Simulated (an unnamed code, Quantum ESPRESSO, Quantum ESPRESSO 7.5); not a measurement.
# The work function of Al(100), 5 layers, one monolayer of C on hollow sites, level by level

Aim: the work function of each face of Al(100), 5 layers, one monolayer of C on hollow sites, and how it moves with functional, pseudopotentials and boundary condition.

Program: Quantum ESPRESSO 7.5. Level of theory: plane-wave DFT, PBE, GBRV ultrasoft pseudopotentials (geometry and cross-check by the unnamed code with PAW datasets; geometry under PBE). Results are calculated unless marked as measured.

This is a report of a sequence of runs, with most program output left out.

## Step 1: The starting structure

The cell holds 6 atoms: 5 Al and 1 C. Cell: a = 2.864 Å, b = 2.864 Å, c = 27.100 Å, α = 90.0°, β = 90.0°, γ = 90.0°. It derives from Al. Vacuum lies along c.

As a file:

```cif
data_structure
_symmetry_space_group_name_H-M 'P 1'
_symmetry_Int_Tables_number 1
_cell_length_a 2.8638
_cell_length_b 2.8638
_cell_length_c 27.1000
_cell_angle_alpha 90.000
_cell_angle_beta 90.000
_cell_angle_gamma 90.000
_cell_volume 222.25
loop_
_atom_site_label
_atom_site_type_symbol
_atom_site_fract_x
_atom_site_fract_y
_atom_site_fract_z
_atom_site_occupancy
Al1 Al 0.00000 0.00000 0.30627 1
Al2 Al 0.50000 0.50000 0.38100 1
Al3 Al 0.00000 0.00000 0.45572 1
Al4 Al 0.50000 0.50000 0.53044 1
Al5 Al 0.00000 0.00000 0.60517 1
C6 C 0.50000 0.50000 0.63126 1
```

## Step 2: Geometry from the unnamed code

The geometry comes first, from a plane-wave PAW code, so that the later runs on this slab share one structure.

input.yaml

```yaml
crystal:
  lattice:
    - [2.8637824638, 0.0, 0.0]
    - [0.0, 2.8637824638, 0.0]
    - [0.0, 0.0, 27.1]
  atoms:
    - { symbol: Al, position: [0.0, 0.0, 0.3062730627] }
    - { symbol: Al, position: [0.5, 0.5, 0.38099631] }
    - { symbol: Al, position: [0.0, 0.0, 0.4557195572] }
    - { symbol: Al, position: [0.5, 0.5, 0.5304428044] }
    - { symbol: Al, position: [0.0, 0.0, 0.6051660517] }
    - { symbol: C, position: [0.5, 0.5, 0.6312585528] }
kpoints:
  mp_grid: { grid: [8, 8, 1] }
hamiltonian:
  xc: pbe
scf:
  occupations: { method: fermi_dirac, width: 0.1 }
  convergence: { dr2_threshold: 1.0e-08 }
efield:
  axis: 3
  dipole_correction: true
  ramp_position: 0.97
  ramp_width: 0.04
relax:
  f_tol: 0.01
  constraints: [{ sites: [0, 1, 2] }]
output:
  write_potential: true
  write_density: true
  volumetric_format: npy
```

Launch:

```console
$ dft run input.yaml --threads 2 --pin off --max-ram 4096MiB --backend cpu --events-out ev --progress --plain --runs-dir out
```

Run time: 18 s. Hardware: 2 threads of Arm Neoverse V2, shared host; peak memory 0.38 GiB; 34 s of CPU time.

Relaxation path:

```csv
step,energy less that of the first step (eV),largest force component (eV/Å)
1,0.0000,2.2535
2,-0.5291,2.1972
3,-1.0819,1.5766
4,-1.3024,0.4981
5,-1.3738,0.0733
6,-1.3777,0.0419
7,-1.3780,0.0054
```

The atoms that moved most (Å):

| atom | dx | dy | dz | length |
| --- | --- | --- | --- | --- |
| C6 | 0.000 | 0.000 | -0.805 | 0.805 |
| Al4 | 0.000 | 0.000 | -0.093 | 0.093 |
| Al5 | 0.000 | 0.000 | 0.016 | 0.016 |

The relaxed structure:

```cif
data_structure
_symmetry_space_group_name_H-M 'P 1'
_symmetry_Int_Tables_number 1
_cell_length_a 2.8638
_cell_length_b 2.8638
_cell_length_c 27.1000
_cell_angle_alpha 90.000
_cell_angle_beta 90.000
_cell_angle_gamma 90.000
_cell_volume 222.25
loop_
_atom_site_label
_atom_site_type_symbol
_atom_site_fract_x
_atom_site_fract_y
_atom_site_fract_z
_atom_site_occupancy
Al1 Al 0.00000 0.00000 0.30627 1
Al2 Al 0.50000 0.50000 0.38100 1
Al3 Al 0.00000 0.00000 0.45572 1
Al4 Al 0.50000 0.50000 0.52699 1
Al5 Al 0.00000 0.00000 0.60576 1
C6 C 0.50000 0.50000 0.60154 1
```

The relaxation lowers the energy by 230 meV an atom. Held were the atoms numbered 1, 2 and 3; the forces quoted are those on the free ones.

Read from the output:

| Quantity | Value |
| --- | --- |
| free energy | -2936.6152 eV |
| energy at zero smearing | -2936.5772 eV |
| smearing term TS | 0.07603 eV |
| Fermi energy | 1.002 eV |
| symmetry operations | 8 |
| work function of the upper face | 3.252 eV |
| work function of the lower face | 4.255 eV |
| dipole along the normal | 0.04542 e·Å |

## Step 3: Ground state

The two faces differ, so the slab has a dipole. tefield with eamp = 0 and dipfield cancel the false field of the periodic images; the ramp (emaxpos, eopreg) must lie in the vacuum. pw.x drops all symmetry for this, which costs k-points.

Level of this step: plane-wave DFT, PBE, GBRV ultrasoft pseudopotentials (Quantum ESPRESSO 7.5).

scf.in

```
&control
  prefix = 'scf'
  outdir = './out'
  pseudo_dir = './pseudo'
  calculation = 'scf'
  tprnfor = .true.
  tefield = .true.
  dipfield = .true.
/
&system
  ibrav = 0
  nat = 6
  ntyp = 2
  ecutwfc = 40
  ecutrho = 200
  occupations = 'smearing'
  smearing = 'mv'
  degauss = 0.02
  edir = 3
  emaxpos = 0.97
  eopreg = 0.04
  eamp = 0.0
/
&electrons
  conv_thr = 1e-07
  mixing_beta = 0.4
  electron_maxstep = 120
  mixing_mode = 'local-TF'
/
ATOMIC_SPECIES
  Al  26.9815  al_pbe_v1.uspp.F.UPF
  C   12.0110  c_pbe_v1.2.uspp.F.UPF
CELL_PARAMETERS angstrom
  2.86378246380000 0.00000000000000 0.00000000000000
  0.00000000000000 2.86378246380000 0.00000000000000
  0.00000000000000 0.00000000000000 27.10000000000000
ATOMIC_POSITIONS crystal
  Al  0.000000000000 0.000000000000 0.306273062700
  Al  0.500000000000 0.500000000000 0.380996310000
  Al  0.000000000000 0.000000000000 0.455719557200
  Al  0.500000000000 0.500000000000 0.526994465584
  Al  0.000000000000 0.000000000000 0.605761558250
  C   0.500000000000 0.500000000000 0.601542328690
K_POINTS automatic
  8 8 1 0 0 0
```

Launch:

```console
$ OMP_NUM_THREADS=1 mpirun -n 2 pw.x -nk 2 -in scf.in > scf.out
```

This step gave:

| Item | Value |
| --- | --- |
| free energy | -610.7558 eV |
| dipole along the normal | 0.04628 e·Å |

The run needed 23 iterations to bring the estimated error under 1e-07 Ry; the largest force on any atom, held or free, is 0.33 eV/Å.

## Step 4: Potential by pp.x

The vacuum level is read from the electrostatic potential (plot_num = 11), averaged over planes.

pot.in

```
&inputpp
  prefix = 'scf'
  outdir = './out'
  filplot = 'pot.dat'
  plot_num = 11
/
```

Launch:

```console
$ OMP_NUM_THREADS=1 mpirun -n 2 pp.x -in pot.in > pot.out
```

This step gave:

| Quantity | Value |
| --- | --- |
| work function of the upper face | 3.227 eV |
| slope of the potential above | 6.45e-5 eV/Å |
| upper vacuum line continued to the top atoms, over the Fermi level | 3.226 eV |
| work function of the lower face | 4.248 eV |
| slope of the potential below | -1.07e-4 eV/Å |
| lower vacuum line continued to the bottom atoms, over the Fermi level | 4.247 eV |

The potential energy, planar mean oscillates, so the rows of the table below give means over windows of 2.03 Å about each position, cut where the curve ends. Its maxima inside the range that stand out by 2 % of the span (Å: eV): 9.3: -2.16, 11.3: -1.92, 13.3: -2.74, 15.4: -1.46. Its minima: 8.4: -11.8, 10.3: -11.9, 12.3: -12.0, 14.3: -12.2, 16.4: -20.3.

Electrostatic potential energy of an electron, with the sawtooth; zero at the Fermi level. The potential energy, planar mean by z; means over each step:

z (Å), potential energy, planar mean (eV) and a bar from the least value:
```
     1.01        4.2 ##############################
     3.04        4.2 ##############################
     5.08        4.2 ##############################
     7.11       -0.1 ###################
     9.14       -6.8 ##
    11.17       -6.7 ##
    13.20       -7.5 #
    15.23       -7.7 
    17.26       -5.2 ######
    19.29        3.2 ###########################
    21.32        3.2 ###########################
    23.35        3.2 ###########################
    25.38        3.2 ###########################
```

Electrostatic potential energy in the ca plane at fractional y = 0.500, with atoms of Al and C within 0.2 Å of it. With pseudopotentials it is smooth inside the atoms' cores, unlike the true potential.

Values in eV, 5 rows by 16 columns, each cell a mean:
```
  2   0  -2  -6   0   0  -3  -6   0  -1   3   3   3   3   3   3
  3   1 -16 -33  -2   1 -17 -32 -11 -23   3   3   3   3   3   3
  3   2 -24 -44  -3   1 -25 -43 -21 -39   2   3   3   3   3   3
  2   1 -10 -21  -1   1 -11 -21  -5 -11   3   3   3   3   3   3
  1   0   0  -2   1   0  -1  -2   1   0   2   3   3   3   3   3
```
Columns run along c (16.0 Å, from fractional 0.27 to 0.86 of the cell; values clipped at the 3rd and 97th percentile), rows up along a (2.9 Å). Atoms in or near the plane, at fractional coordinates: Al at (0.38, 0.50), Al at (0.53, 0.50), C at (0.60, 0.50).

The vacuum is flat to 0.1 meV/Å, so its level is well defined. Inside the slab the curve depends on the local part of the pseudopotentials; only the vacuum level has a meaning of its own.

## Step 5: Planar and running averages

average.x takes the planar mean and smooths it over a window of one repeat.

avg.in

```
1
pot.dat
1.0
535
3
3.8266954024
```

Launch:

```console
$ OMP_NUM_THREADS=1 average.x < avg.in > avg.out
```

Read from the output:

* average.x's running mean inside the slab, on the run's own zero: -5.731 eV
* mean potential by an exact Fourier window inside the slab, on the run's own zero: -5.735 eV

The potential energy (planar mean) oscillates, so the rows of the table below give means over windows of 2.03 Å about each position, cut where the curve ends. Its maxima inside the range that stand out by 2 % of the span (Å: eV): 9.3: -2.14, 11.3: -1.88, 13.3: -2.79, 15.3: -1.45. Its minima: 8.3: -11.8, 10.3: -11.9, 12.4: -12.0, 14.3: -12.2, 16.4: -20.3.

Electrostatic potential energy of an electron, with the sawtooth; zero at the Fermi level; window 2.0250 Å. The potential energy by z; means over each step:

```
z (Å)  planar mean (eV)  running mean (eV)
 1.01              4.23               4.17
 3.04              4.25               4.25
 5.08              4.21               4.16
 7.11            -0.143             -0.590
 9.14             -6.80              -6.70
11.17             -6.70              -6.73
13.20             -7.48              -7.22
15.23             -7.67              -8.05
17.26             -5.18              -4.54
19.29              3.17               3.07
21.32              3.23               3.23
23.35              3.23               3.23
25.38              3.23               3.28
```

Where the running mean is not flat inside, average.x's window, rounded to the grid, doesn't match the spacings there.

## Step 6: Valence density

The density shows how far the electrons spill into the vacuum.

rho.in

```
&inputpp
  prefix = 'scf'
  outdir = './out'
  filplot = 'rho.dat'
  plot_num = 0
/
```

Launch:

```console
$ OMP_NUM_THREADS=1 mpirun -n 2 pp.x -in rho.in > rho.out
```

Numbers from this step:

| Item | Value |
| --- | --- |
| electrons by integration | 19.00 e |

Mean over planes. Valence density, planar mean against z:

z (Å), valence density, planar mean (e/Å³) and a bar:
```
        4      0.000 
        5      0.000 
        6      0.005 
        7      0.054 ###
        8      0.150 #########
        9      0.186 ###########
       10      0.168 ##########
       11      0.188 ###########
       12      0.170 ##########
       13      0.196 ############
       14      0.175 ###########
       15      0.182 ###########
       16      0.500 ##############################
       17      0.279 #################
       18      0.025 ##
       19      0.002 
       20      0.000 
       21      0.000
```

Valence density in the ca plane at fractional y = 0.500, with atoms of Al and C within 0.2 Å of it. It is the smooth field of the valence electrons, not physical close to the nuclei.

Ten steps, logarithmic in the rise over the least value, from '0' (0.0 e/Å³) to '9' (1.6 e/Å³), each cell a mean:
```
34555555555555555555555566654210000000000000
34455555555555555555556788764210000000000000
33444554445554455544457899975310000000000000
23344554874554445548757999985310000000000000
23444554554554445546457899975310000000000000
34445555445555555554456789865310000000000000
34555555555555555555555677754210000000000000
44555555555555555555555556553210000000000000
```
Columns run along c (16.0 Å, from fractional 0.27 to 0.86 of the cell), rows up along a (2.9 Å). Atoms in or near the plane, at fractional coordinates: Al at (0.38, 0.50), Al at (0.53, 0.50), C at (0.60, 0.50).

The density integrates to 19.000 electrons, as the 19 of the input ask.

## Step 7: Projected density of states

Projections on atomic orbitals tell which layers and orbitals hold the states near the zero of energy.

pdos.in

```
&projwfc
  prefix = 'scf'
  outdir = './out'
  filpdos = 'pdos'
  Emin = -6.998
  Emax = 5.002
  DeltaE = 0.1
  ngauss = 0
  degauss = 0.01
/
```

Launch:

```console
$ OMP_NUM_THREADS=1 mpirun -n 2 projwfc.x -in pdos.in > pdos.out
```

Read from the output:

- spilling of the projection: 0.0138

Projected DOS an atom over height of the atomic layer and energy from the Fermi level. Columns are the atomic layers from the bottom up.

Ten even steps from '_' (0.079 states/eV) to '@' (0.734 states/eV), each cell a mean:
```
==..::::__
**++--++__
%%**--**--
**--::----
##==**--++
++**++--==
----..::==
##--::--**
==--::::::
@@**##++--
--::--::##
__::--....
**####++**
..____..++
++----==++
::----::--
__......::
--****==++
____..__::
--==--==::
__________
__::::::__
```
Columns: height of the atomic layer (Å) from 8.3 to 16.4; rows upwards: energy from the Fermi level (eV) from -8.00 to 1.40.

The atomic orbitals miss 1.4 % of the occupied states; for empty states the projections can miss much more.

## Step 8: Ground state: open boundaries by the effective screening medium

Open boundaries by another road: assume_isolated = 'esm' with bc1, the slab centred on z = 0.

esm.in

```
&control
  prefix = 'esm'
  outdir = './out'
  pseudo_dir = './pseudo'
  calculation = 'scf'
  tprnfor = .true.
/
&system
  ibrav = 0
  nat = 6
  ntyp = 2
  ecutwfc = 40
  ecutrho = 200
  occupations = 'smearing'
  smearing = 'mv'
  degauss = 0.02
  assume_isolated = 'esm'
  esm_bc = 'bc1'
/
&electrons
  conv_thr = 1e-07
  mixing_beta = 0.4
  electron_maxstep = 120
  mixing_mode = 'local-TF'
/
ATOMIC_SPECIES
  Al  26.9815  al_pbe_v1.uspp.F.UPF
  C   12.0110  c_pbe_v1.2.uspp.F.UPF
CELL_PARAMETERS angstrom
  2.86378246380000 0.00000000000000 0.00000000000000
  0.00000000000000 2.86378246380000 0.00000000000000
  0.00000000000000 0.00000000000000 27.10000000000000
ATOMIC_POSITIONS crystal
  Al  0.000000000000 0.000000000000 -0.149744247775
  Al  0.500000000000 0.500000000000 -0.075021000475
  Al  0.000000000000 0.000000000000 -0.000297753275
  Al  0.500000000000 0.500000000000 0.070977155109
  Al  0.000000000000 0.000000000000 0.149744247775
  C   0.500000000000 0.500000000000 0.145525018215
K_POINTS automatic
  8 8 1 0 0 0
```

Launch:

```console
$ OMP_NUM_THREADS=1 mpirun -n 2 pw.x -nk 2 -in esm.in > esm.out
```

Numbers from this step:

* Fermi energy: -3.737 eV
* vacuum line at the lower end of the cell, over the Fermi level: 4.249 eV
* vacuum line at the upper end of the cell, over the Fermi level: 3.226 eV

The potential energy, planar mean oscillates, so the rows of the table below give means over windows of 2.03 Å about each position, cut where the curve ends. Its maxima inside the range that stand out by 2 % of the span (Å: eV): -3.0: -2.12, -1.0: -1.88, 1.0: -2.79, 2.9: -1.45. Its minima: -4.1: -11.9, -2.0: -12.0, 0.0: -12.0, 1.9: -12.2, 4.0: -20.2.

Electrostatic potential energy of an electron; zero at the Fermi level. Table of potential energy, planar mean by z; means over each step:

| z (Å) | potential energy, planar mean (eV) |
| --- | --- |
| -12.54 | 4.25 |
| -10.51 | 4.25 |
| -8.48 | 4.25 |
| -6.45 | 3.95 |
| -4.42 | -5.52 |
| -2.39 | -6.80 |
| -0.36 | -6.76 |
| 1.67 | -7.11 |
| 3.70 | -9.85 |
| 5.73 | 1.84 |
| 7.76 | 3.22 |
| 9.79 | 3.23 |
| 11.82 | 3.23 |

The vacuum levels are read from the outermost 0.7 Å of the cell on either side.

The run needed 40 iterations to bring the estimated error under 1e-07 Ry; the largest force on any atom, held or free, is 0.33 eV/Å.

The upper level is 3.226 eV against 3.227 eV from the periodic run.

## Step 9: Ground state: Wu-Cohen, GBRV ultrasoft

Next, another level on the same atoms.

Level of this step: plane-wave DFT, Wu-Cohen, GBRV ultrasoft pseudopotentials made under PBE (Quantum ESPRESSO 7.5). input_dft overrides the functional of the files.

gbrv-wc.in, as its differences from the input of step 8:

```diff
@@ -1,3 +1,3 @@
 &control
-  prefix = 'esm'
+  prefix = 'gbrv-wc'
   outdir = './out'
@@ -13,2 +13,3 @@
   ecutrho = 200
+  input_dft = 'wc'
   occupations = 'smearing'
```

Launch:

```console
$ OMP_NUM_THREADS=1 mpirun -n 2 pw.x -nk 2 -in gbrv-wc.in > gbrv-wc.out
```

This step gave:

| Quantity | Value |
| --- | --- |
| free energy | -608.3485 eV |
| Fermi energy | -3.792 eV |
| vacuum line at the lower end of the cell, over the Fermi level | 4.279 eV |
| vacuum line at the upper end of the cell, over the Fermi level | 3.306 eV |

The potential energy, planar mean oscillates, so the rows of the table below give means over windows of 2.03 Å about each position, cut where the curve ends. Its maxima inside the range that stand out by 2 % of the span (Å: eV): -3.0: -2.05, -1.0: -1.81, 1.0: -2.72, 2.9: -1.37. Its minima: -4.1: -11.8, -2.0: -11.9, 0.0: -11.9, 1.9: -12.1, 4.0: -20.2.

Electrostatic potential energy of an electron; zero at the Fermi level. Table of potential energy, planar mean by z; means over each step:

z (Å), potential energy, planar mean (eV) and a bar from the least value:
```
   -12.54        4.3 ##############################
   -10.51        4.3 ##############################
    -8.48        4.3 ##############################
    -6.45        4.0 #############################
    -4.42       -5.5 #########
    -2.39       -6.7 #######
    -0.36       -6.7 #######
     1.67       -7.0 ######
     3.70       -9.8 
     5.73        1.9 #########################
     7.76        3.3 ############################
     9.79        3.3 ############################
    11.82        3.3 ############################
```

The upper face goes from 3.226 eV (PBE, GBRV) to 3.306 eV, a change of +0.080 eV.

## Step 10: Self-consistent run: LDA, GBRV ultrasoft

Level of this step: plane-wave DFT, LDA, GBRV ultrasoft pseudopotentials (Quantum ESPRESSO 7.5).

gbrv-lda.in, as its differences from the input of step 9:

```diff
@@ -1,3 +1,3 @@
 &control
-  prefix = 'gbrv-wc'
+  prefix = 'gbrv-lda'
   outdir = './out'
@@ -13,3 +13,2 @@
   ecutrho = 200
-  input_dft = 'wc'
   occupations = 'smearing'
@@ -27,4 +26,4 @@
 ATOMIC_SPECIES
-  Al  26.9815  al_pbe_v1.uspp.F.UPF
-  C   12.0110  c_pbe_v1.2.uspp.F.UPF
+  Al  26.9815  al_lda_v1.uspp.F.UPF
+  C   12.0110  c_lda_v1.2.uspp.F.UPF
 CELL_PARAMETERS angstrom
```

Launch:

```console
$ OMP_NUM_THREADS=1 mpirun -n 2 pw.x -nk 2 -in gbrv-lda.in > gbrv-lda.out
```

This step gave:

```
free energy                                                    : -606.8587 eV
Fermi energy                                                   : -3.969 eV
vacuum line at the lower end of the cell, over the Fermi level : 4.403 eV
vacuum line at the upper end of the cell, over the Fermi level : 3.534 eV
```

The potential energy, planar mean oscillates, so the rows of the table below give means over windows of 2.03 Å about each position, cut where the curve ends. Its maxima inside the range that stand out by 2 % of the span (Å: eV): -3.0: -1.91, -1.0: -1.68, 1.0: -2.58, 2.9: -1.22. Its minima: -4.1: -11.9, -2.0: -12.0, 0.0: -12.1, 1.9: -12.2, 4.0: -20.3.

Electrostatic potential energy of an electron; zero at the Fermi level. Table of potential energy, planar mean by z; means over each step:

```
 z (Å)  potential energy, planar mean (eV)
-12.54                                4.40
-10.51                                4.40
 -8.48                                4.40
 -6.45                                4.10
 -4.42                               -5.46
 -2.39                               -6.70
 -0.36                               -6.66
  1.67                               -7.01
  3.70                               -9.76
  5.73                                2.14
  7.76                                3.53
  9.79                                3.53
 11.82                                3.53
```

The upper face goes from 3.226 eV (PBE, GBRV) to 3.534 eV, a change of +0.308 eV.

(Continued in part 2 of 2.)

[Logs are printed without paths, hosts, clocks, repeated set-up lines and the standing remarks that a program may print on its own settings, such as how far it seeks lower states.]

[Hosts, paths, dates, database ids (printed as entryN), source tags and the programs' standing remarks are cut or masked in the printed files.]

[Maps of the electrostatic potential energy from the unnamed code leave out the sawtooth potential of an applied field or a dipole correction, so their vacuum need not be flat; planar profiles and work functions include it.]
